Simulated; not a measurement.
## Ag wire along [110], 2 atoms a period: bands by functional and under strain

Wanted: the relaxed geometry and the bands of the Ag wire along [110], 2 atoms a period.

Program: an electronic-structure code. Level of theory: DFT PBE, plane waves, PAW; relaxation of a wire's period, in the first sound run; inputs show where later runs differ. Results are calculated unless marked as measured.

## 1. The structure

The cell holds 2 atoms: 2 Ag. Cell: a = 8.875 Å, b = 8.267 Å, c = 2.934 Å, α = 90.0°, β = 90.0°, γ = 90.0°. Vacuum lies along a and b. The structure's axis is c.

## 2. The relaxed wire

Band widths follow the bond lengths, so the wire is relaxed first. The atoms and the third cell vector are free; the box across stays fixed as vacuum. A Fermi-Dirac smearing is set since the result may be a metal. The pressure printed is a third of the stress's trace over the whole box, vacuum included; only the stress along the axis is relaxed.

input.yaml reads:

```yaml
crystal:
  lattice:
    - [8.875, 0.0, 0.0]
    - [0.0, 8.267, 0.0]
    - [0.0, 0.0, 2.9344931419]
  atoms:
    - { symbol: Ag, position: [0.383098592, 0.411273739, 0.0] }
    - { symbol: Ag, position: [0.616901408, 0.588756087, 0.5] }
kpoints:
  mp_grid: { grid: [1, 1, 28] }
scf:
  occupations: { method: fermi_dirac, width: 0.05 }
hamiltonian:
  xc: pbe
relax:
  cell: { fix: [a, b, alpha, beta, gamma] }
  max_steps: 60
```

Launch:

```
$ dft run input.yaml --threads 8 --pin off --max-ram 16384MiB --backend cpu --events-out ev --progress --plain --runs-dir out
```

Numbers of over 12 decimals in the logs are rounded to 6 here.

What it wrote:

```text
Engine: dft, aarch64-unknown-linux-gnu
Pseudopotentials: kind: paw
Pseudopotential: Ag, paw, valence charge 19, recommended cutoff 420 eV (normal), Ag.paw
Functional definition: PBE
  parameter kappa = 0.804
  parameter beta = 0.066725
  exchange = pbe_x(kappa = kappa, mu = beta*pi^2/3)
  correlation = pbe_c(beta = beta)
Crystal: 2 atoms, lattice volume = 215.303 Å³
Basis set: ecut = 420 eV, 4171 PW (Γ), exchange–correlation on 120×120×40 points (8 copies of the dense FFT grid, shifted against one another)
Bands: 23, of which v1, the nominal top of the filled ones, is band 19 counted from 1 (18 counted from 0)
Symmetry: 4 space group operations
Space group: P21/m (ITA 11), of the structure as read, at distance tolerance 6.0e-5 Å
k-points: 15 of 28
Non-local potential: Ag, projectors of the file, l = 0: 3, l = 1: 2, l = 2: 2, l = 3: 1
PAW form: soft (Blöchl's): semilocal exchange-correlation on the pseudo side does not see the compensation charge
PAW one-centre angular grid: Ag, 590 points (default); XC on 64 Gauss nodes
Initial density: superposition of atomic densities (neutral atoms: chi_scale 0, normalization atom), corrected by the library's trained network
Initial wavefunctions: pseudopotential atomic-orbital guess
Functional: x = pbe(κ = 0.804, μ = 0.219515), c = pbe(β = 0.066725)
SCF iter   1: F=—  HF=-15178.980319 eV  |F-HF|=—  |Δ(HF+E_count)|=         —  Δρ=1.34e-3  dr2=1.41e-2  ethr=1.77e-3  ⟨swp⟩=6.3  Hψ=1497  notcnv=0
preconditioner: auto → LDOS  [insulator: Δε(μ)=0.154 eV  Ē_g=6.560 eV  σ=0.050 eV  W_gap=0.64  n_scr=20 (ndim 8)  ℏωp=11.9 eV  f_vac=0.684  D(μ)=1.18/eV (n_scr^D=4)  ε∞_Penn≈4.3  β→1.0]
SCF iter   2: F=—  HF=-15178.980853 eV  |F-HF|=—  |Δ(HF+E_count)|=   5.34e-4  Δρ=1.74e-3  dr2=1.30e-2  ethr=3.70e-5  ⟨swp⟩=2.3  Hψ=694  notcnv=0  defer=2
SCF iter   3: F=—  HF=-15178.977989 eV  |F-HF|=—  |Δ(HF+E_count)|=   2.86e-3  Δρ=3.04e-4  dr2=4.44e-4  ethr=3.43e-5  ⟨swp⟩=2.0  Hψ=566  notcnv=0  defer=2
SCF iter   4: F=—  HF=-15178.978041 eV  |F-HF|=—  |Δ(HF+E_count)|=   5.18e-5  Δρ=1.99e-4  dr2=9.11e-5  ethr=1.17e-6  ⟨swp⟩=2.0  Hψ=508  notcnv=0  defer=2
SCF iter   5: F=—  HF=-15178.978012 eV  |F-HF|=—  |Δ(HF+E_count)|=   2.91e-5  Δρ=8.86e-5  dr2=1.56e-5  ethr=2.40e-7  ⟨swp⟩=2.0  Hψ=573  notcnv=0  defer=2
SCF iter   6: F=—  HF=-15178.978014 eV  |F-HF|=—  |Δ(HF+E_count)|=   1.89e-6  Δρ=2.06e-5  dr2=9.91e-7  ethr=4.11e-8  ⟨swp⟩=2.0  Hψ=503  notcnv=0  defer=2
SCF iter   7: F=-15178.978015 eV  HF=-15178.978015 eV  |F-HF|=3.05e-8  |Δ(HF+E_count)|=   1.00e-6  Δρ=4.16e-6  dr2=4.12e-8  ethr=2.63e-10  ⟨swp⟩=3.0  Hψ=1476  notcnv=0
SCF 1 converged in 7 iterations: F = -15178.978015 eV  dr2 = 4.12e-8
  greatest PAW one-centre occupation: 1.000 electrons in one spin orbital (limit 2), on the Ag atom at site 1 (counted from 0), in its partial waves of l = 0
relax step   1: F+E_penalty+E_count = -15178.97801469 eV  Δ(F+E_penalty+E_count) = +0.000e0 eV  max|allowed force component| = 4.521e-1 eV/Å  Δτ_max = 0.0000 Å  P = -1.075 GPa  Ω = 215.303 Å³  fix = [a, b, alpha, beta, gamma]  reactions: a -0.661, b -0.387 GPa; gamma +0.506 GPa/rad  (7 SCF iters, dr2 threshold 1.00e-7 eV, accepted)
Crystal: 2 atoms, lattice volume = 207.364 Å³
Basis set: ecut = 420 eV, 4063 PW (Γ), exchange–correlation on 120×120×40 points (8 copies of the dense FFT grid, shifted against one another)
Initial density: handed on by an earlier stage of this run
Initial wavefunctions: those handed on with the density
iter 1 solved again at ethr=3.24e-5 eV; its pass at ethr=3.10e-3 eV (dr2=1.23e-2 eV) is discarded
SCF iter   1: F=—  HF=-15179.117333 eV  |F-HF|=—  |Δ(HF+E_count)|=         —  Δρ=2.54e-3  dr2=1.32e-2  ethr=3.24e-5  ⟨swp⟩=2.0  Hψ=1894  notcnv=0
preconditioner: auto → LDOS  [metal: Δε(μ)=0.081 eV  Ē_g=6.810 eV  σ=0.050 eV  W_gap=0.38  n_scr=20 (ndim 8)  ℏωp=12.1 eV  f_vac=0.690  D(μ)=1.51/eV (n_scr^D=8)  β→1.0]
SCF iter   2: F=—  HF=-15179.120146 eV  |F-HF|=—  |Δ(HF+E_count)|=   2.81e-3  Δρ=3.55e-3  dr2=2.09e-2  ethr=3.24e-5  ⟨swp⟩=2.0  Hψ=690  notcnv=0
SCF iter   3: F=—  HF=-15179.114443 eV  |F-HF|=—  |Δ(HF+E_count)|=   5.70e-3  Δρ=6.10e-4  dr2=4.85e-4  ethr=3.24e-5  ⟨swp⟩=2.5  Hψ=658  notcnv=0
SCF iter   4: F=—  HF=-15179.114479 eV  |F-HF|=—  |Δ(HF+E_count)|=   3.66e-5  Δρ=9.43e-5  dr2=3.64e-5  ethr=1.28e-6  ⟨swp⟩=2.0  Hψ=627  notcnv=0
SCF iter   5: F=—  HF=-15179.114510 eV  |F-HF|=—  |Δ(HF+E_count)|=   3.08e-5  Δρ=3.73e-5  dr2=1.58e-6  ethr=9.57e-8  ⟨swp⟩=2.0  Hψ=511  notcnv=0
SCF iter   6: F=-15179.114513 eV  HF=-15179.114513 eV  |F-HF|=5.81e-8  |Δ(HF+E_count)|=   2.70e-6  Δρ=8.07e-6  dr2=1.06e-7  ethr=5.26e-10  ⟨swp⟩=5.0  Hψ=1309  notcnv=0
SCF 2 converged in 6 iterations: F = -15179.114513 eV  dr2 = 1.06e-7
relax step   2: F+E_penalty+E_count = -15179.11451294 eV  Δ(F+E_penalty+E_count) = -1.365e-1 eV  max|allowed force component| = 2.051e-2 eV/Å  Δτ_max = 0.0821 Å  P = -0.355 GPa  Ω = 207.364 Å³  energy of the carried Pulay correction = +6.193e-4 eV  fix = [a, b, alpha, beta, gamma]  reactions: a +0.010, b -0.048 GPa; gamma +0.037 GPa/rad  (6 SCF iters, dr2 threshold 2.00e-7 eV, accepted)
Crystal: 2 atoms, lattice volume = 199.648 Å³
Basis set: ecut = 420 eV, 3931 PW (Γ), exchange–correlation on 120×120×40 points (8 copies of the dense FFT grid, shifted against one another)
iter 1 solved again at ethr=1.13e-5 eV; its pass at ethr=3.10e-3 eV (dr2=4.29e-3 eV) is discarded
SCF iter   1: F=—  HF=-15179.140092 eV  |F-HF|=—  |Δ(HF+E_count)|=         —  Δρ=1.41e-3  dr2=4.52e-3  ethr=1.13e-5  ⟨swp⟩=2.0  Hψ=1900  notcnv=0
preconditioner: auto → LDOS  [insulator: Δε(μ)=0.189 eV  Ē_g=7.026 eV  σ=0.050 eV  W_gap=0.74  n_scr=20 (ndim 8)  ℏωp=12.3 eV  f_vac=0.690  D(μ)=0.75/eV (n_scr^D=4)  ε∞_Penn≈4.1  β→1.0]
SCF iter   2: F=—  HF=-15179.141363 eV  |F-HF|=—  |Δ(HF+E_count)|=   1.27e-3  Δρ=2.19e-3  dr2=8.49e-3  ethr=1.13e-5  ⟨swp⟩=2.0  Hψ=690  notcnv=0
SCF iter   3: F=—  HF=-15179.139134 eV  |F-HF|=—  |Δ(HF+E_count)|=   2.23e-3  Δρ=5.62e-4  dr2=5.06e-4  ethr=1.13e-5  ⟨swp⟩=2.0  Hψ=558  notcnv=0
SCF iter   4: F=—  HF=-15179.139050 eV  |F-HF|=—  |Δ(HF+E_count)|=   8.41e-5  Δρ=4.08e-5  dr2=4.04e-6  ethr=1.33e-6  ⟨swp⟩=2.0  Hψ=510  notcnv=0
SCF iter   5: F=—  HF=-15179.139055 eV  |F-HF|=—  |Δ(HF+E_count)|=   4.63e-6  Δρ=1.85e-5  dr2=8.81e-7  ethr=1.06e-8  ⟨swp⟩=2.0  Hψ=633  notcnv=0
SCF iter   6: F=-15179.139055 eV  HF=-15179.139055 eV  |F-HF|=7.07e-9  |Δ(HF+E_count)|=   1.72e-8  Δρ=4.86e-6  dr2=6.57e-8  ethr=5.26e-10  ⟨swp⟩=4.1  Hψ=1145  notcnv=0
SCF 3 converged in 6 iterations: F = -15179.139055 eV  dr2 = 6.57e-8
relax step   3: F+E_penalty+E_count = -15179.13905456 eV  Δ(F+E_penalty+E_count) = -2.454e-2 eV  max|allowed force component| = 1.261e-1 eV/Å  Δτ_max = 0.0062 Å  P = +0.164 GPa  Ω = 199.648 Å³  energy of the carried Pulay correction = +1.260e-3 eV  fix = [a, b, alpha, beta, gamma]  reactions: a +0.247, b +0.077 GPa; gamma -0.123 GPa/rad  (6 SCF iters, dr2 threshold 2.00e-7 eV, accepted)
[...]
relax step   4: F+E_penalty+E_count = -15179.14188645 eV  Δ(F+E_penalty+E_count) = -2.832e-3 eV  max|allowed force component| = 1.997e-2 eV/Å  Δτ_max = 0.0216 Å  P = +0.003 GPa  Ω = 199.685 Å³  energy of the carried Pulay correction = +1.257e-3 eV  fix = [a, b, alpha, beta, gamma]  reactions: a +0.018, b -0.043 GPa; gamma +0.040 GPa/rad  (5 SCF iters, dr2 threshold 2.00e-7 eV, accepted)
[...]
relax step   5: F+E_penalty+E_count = -15179.14216510 eV  Δ(F+E_penalty+E_count) = -2.786e-4 eV  max|allowed force component| = 2.446e-3 eV/Å  Δτ_max = 0.0376 Å  P = +0.008 GPa  Ω = 199.917 Å³  energy of the carried Pulay correction = +1.237e-3 eV  fix = [a, b, alpha, beta, gamma]  reactions: a +0.044, b -0.024 GPa; gamma +0.019 GPa/rad  (6 SCF iters, dr2 threshold 2.49e-8 eV, accepted)
[...]
relax step   6: F+E_penalty+E_count = -15179.14221271 eV  Δ(F+E_penalty+E_count) = -4.761e-5 eV  max|allowed force component| = 2.167e-3 eV/Å  Δτ_max = 0.0248 Å  P = +0.003 GPa  Ω = 199.928 Å³  energy of the carried Pulay correction = +1.236e-3 eV  fix = [a, b, alpha, beta, gamma]  reactions: a +0.035, b -0.025 GPa; gamma +0.024 GPa/rad  (9 SCF iters, accepted)
Initial wavefunctions: pseudopotential atomic-orbital guess (no wavefunctions were taken with the density)
iter 1 solved again at ethr=3.67e-7 eV; its pass at ethr=3.10e-3 eV (dr2=1.40e-4 eV) is discarded
SCF iter   1: F=—  HF=-15179.140847 eV  |F-HF|=—  |Δ(HF+E_count)|=         —  Δρ=1.13e-4  dr2=3.79e-6  ethr=3.67e-7  ⟨swp⟩=3.0  Hψ=2396  notcnv=0
SCF iter   2: F=—  HF=-15179.140861 eV  |F-HF|=—  |Δ(HF+E_count)|=   1.38e-5  Δρ=5.26e-5  dr2=3.94e-6  ethr=9.98e-9  ⟨swp⟩=2.0  Hψ=631  notcnv=0
SCF iter   3: F=—  HF=-15179.140860 eV  |F-HF|=—  |Δ(HF+E_count)|=   9.53e-7  Δρ=2.64e-5  dr2=1.15e-6  ethr=9.98e-9  ⟨swp⟩=2.0  Hψ=630  notcnv=0
SCF iter   4: F=—  HF=-15179.140860 eV  |F-HF|=—  |Δ(HF+E_count)|=   2.74e-7  Δρ=7.98e-6  dr2=1.03e-7  ethr=3.03e-9  ⟨swp⟩=2.0  Hψ=493  notcnv=0
SCF iter   5: F=—  HF=-15179.140860 eV  |F-HF|=—  |Δ(HF+E_count)|=   2.53e-8  Δρ=1.34e-6  dr2=3.23e-9  ethr=2.70e-10  ⟨swp⟩=2.0  Hψ=506  notcnv=0
SCF iter   6: F=—  HF=-15179.140860 eV  |F-HF|=—  |Δ(HF+E_count)|=  5.49e-10  Δρ=1.67e-7  dr2=4.93e-11  ethr=8.51e-12  ⟨swp⟩=2.0  Hψ=511  notcnv=0
SCF iter   7: F=-15179.140860 eV  HF=-15179.140860 eV  |F-HF|=3.64e-12  |Δ(HF+E_count)|=  3.64e-12  Δρ=3.14e-8  dr2=1.72e-12  ethr=1.00e-12  ⟨swp⟩=6.0  Hψ=1542  notcnv=0
SCF 7 converged in 7 iterations: F = -15179.140860 eV  dr2 = 1.72e-12
relax step   7: F+E_penalty+E_count = -15179.14085953 eV  Δ(F+E_penalty+E_count) = +1.353e-3 eV  max|allowed force component| = 2.077e-3 eV/Å  Δτ_max = 0.0000 Å  P = +0.003 GPa  Ω = 199.928 Å³  fix = [a, b, alpha, beta, gamma]  reactions: a +0.036, b -0.025 GPa; gamma +0.023 GPa/rad  stress off target by 2.37e-3 GPa on what of the cell is left free  SCF on the basis re-selected at this cell (its energy is not comparable with the rows above)  (7 SCF iters)
basis re-selected at this cell: Δ(F+E_penalty+E_count) = +1.353e-3 eV, ΔP = +0.000 GPa vs the last step (what re-selecting the basis moved, of the pressure what is left beyond the Pulay correction that the steps carried, after the strain that the cell walked since its last selection, with what the two solves' SCF thresholds leave and, on support functions, any second-order correction that the steps lacked; it is no m [...]
SCF converged after 7 iterations
Free energy (F): -15179.140860 eV
Harris-Foulkes:  -15179.140860 eV  (|F-HF|=3.64e-12)
Internal energy: -15179.134107 eV  (E = F + TS)
E sigma→0 (E₀):  -15179.137483 eV
Entropy (-TS):   -0.006752 eV (-3.376 meV/atom)
Fermi energy:    -0.668856 eV
--- Per-component energies (eV) ---
  E_band       = -1123.867223
  E_kinetic    = 1055.973671
  E_local      = -13807.217098  (includes V_loc(G=0)·N_el)
  E_nonlocal   = 162.180732
  E_hartree    = 6379.711573
  E_xc         = -366.813934
  E_vxc        = -465.476636  (∫ρ·V_xc dr)
  E_paw        = -7807.176493  (= ΣΔE_a)
  E_vpaw       = -828.751768  (= ΣTr[D̂ρ^β])
  E_aug_tail   = 0.000616  (compensation charges beyond the density's cutoff)
  E_ewald      = -795.793176
  E_smearing   = -0.006752  (= −TS)
  E_closure    = 0.000000  (closes the sum)
  Σ components = -15179.140860   (vs F -15179.140860, Δ=0.00e0)
--- Forces (eV/Å), atoms counted from 1 ---
  atom   1  Ag     0.00207741     0.00130425     0.00000000
  atom   2  Ag    -0.00207741    -0.00130425    -0.00000000
  max |Σ_I F_I| component: 4.34e-19 eV/Å
--- Stress (GPa, compression-positive) ---
        0.035926      -0.023076       0.000000
       -0.023076      -0.024598      -0.000000
        0.000000      -0.000000      -0.002370
  P = ⅓ Tr σ = 0.0030 GPa (0.030 kbar)
--- Relaxed structure (6 steps of the walk, 6 accepted, 1 SCFs on fresh bases) ---
  F+E_penalty+E_count = -15179.14085953 eV   max|allowed force component| = 2.077e-3 eV/Å   (the final SCF, on the basis selected at the relaxed cell)
  cell:  # Å, volume = 199.9284 Å³
    - [8.875, 0, 0]
    - [0, 8.267, 0]
    - [0, 0, 2.724947]
  atoms:
    - { symbol: Ag, position: [0.394325, 0.407961, 0] }
    - { symbol: Ag, position: [0.605675, 0.592068, 0.5] }
```

The job ended after 3.7 s (8 threads of Arm Neoverse V2, shared host; peak memory 0.55 GiB; 25 s of CPU time).

Step by step:

```csv
step,energy less that of the first step (eV),largest force component (eV/Å),pressure (GPa),volume (Å³)
1,0.0000,0.4521,-1.07,215.30
2,-0.1365,0.0205,-0.36,207.36
3,-0.1610,0.1261,0.16,199.65
4,-0.1639,0.0200,0.00,199.68
5,-0.1641,0.0024,0.01,199.92
6,-0.1642,0.0022,0.00,199.93
7*,-0.1628,0.0021,0.00,199.93
```

Relaxation steps marked * repeat the geometry before them on a plane-wave basis chosen anew for their cell, so energy and pressure can jump there.

Forces are held to the 4 operations that the run works with; a distortion that breaks them can't arise in this run.

```
cell as run  before  after  change
      c (Å)   2.934  2.725  -7.1 %
```

The atoms that moved most (Å, along periodic axes as changes of fractional coordinates times the final cell, across vacuum about the mean position):

```csv
atom,dx,dy,dz,length
Ag1,0.100,-0.027,0.000,0.103
Ag2,-0.100,0.027,0.000,0.103
```

Final coordinates:

```
Ag
1.0
     8.87500    0.00000    0.00000
     0.00000    8.26700    0.00000
     0.00000    0.00000    2.72495
Ag
2
Direct
  0.39433 0.40796 0.00000
  0.60567 0.59207 0.50000
```

Numbers from this step:

```
energy at zero smearing    : -15179.1375 eV
cell length along the wire : 2.725 Å
```

The cell's length comes to 2.725 Å with spin left out.

(Part 1 of 3 ends here.)

[Logs are printed without paths, hosts, clocks, repeated set-up lines and the standing remarks that a program may print on its own settings, such as how far it seeks lower states.]

[Hosts, paths, dates, database ids (printed as entryN), source tags and the programs' standing remarks are cut or masked in the printed files.]
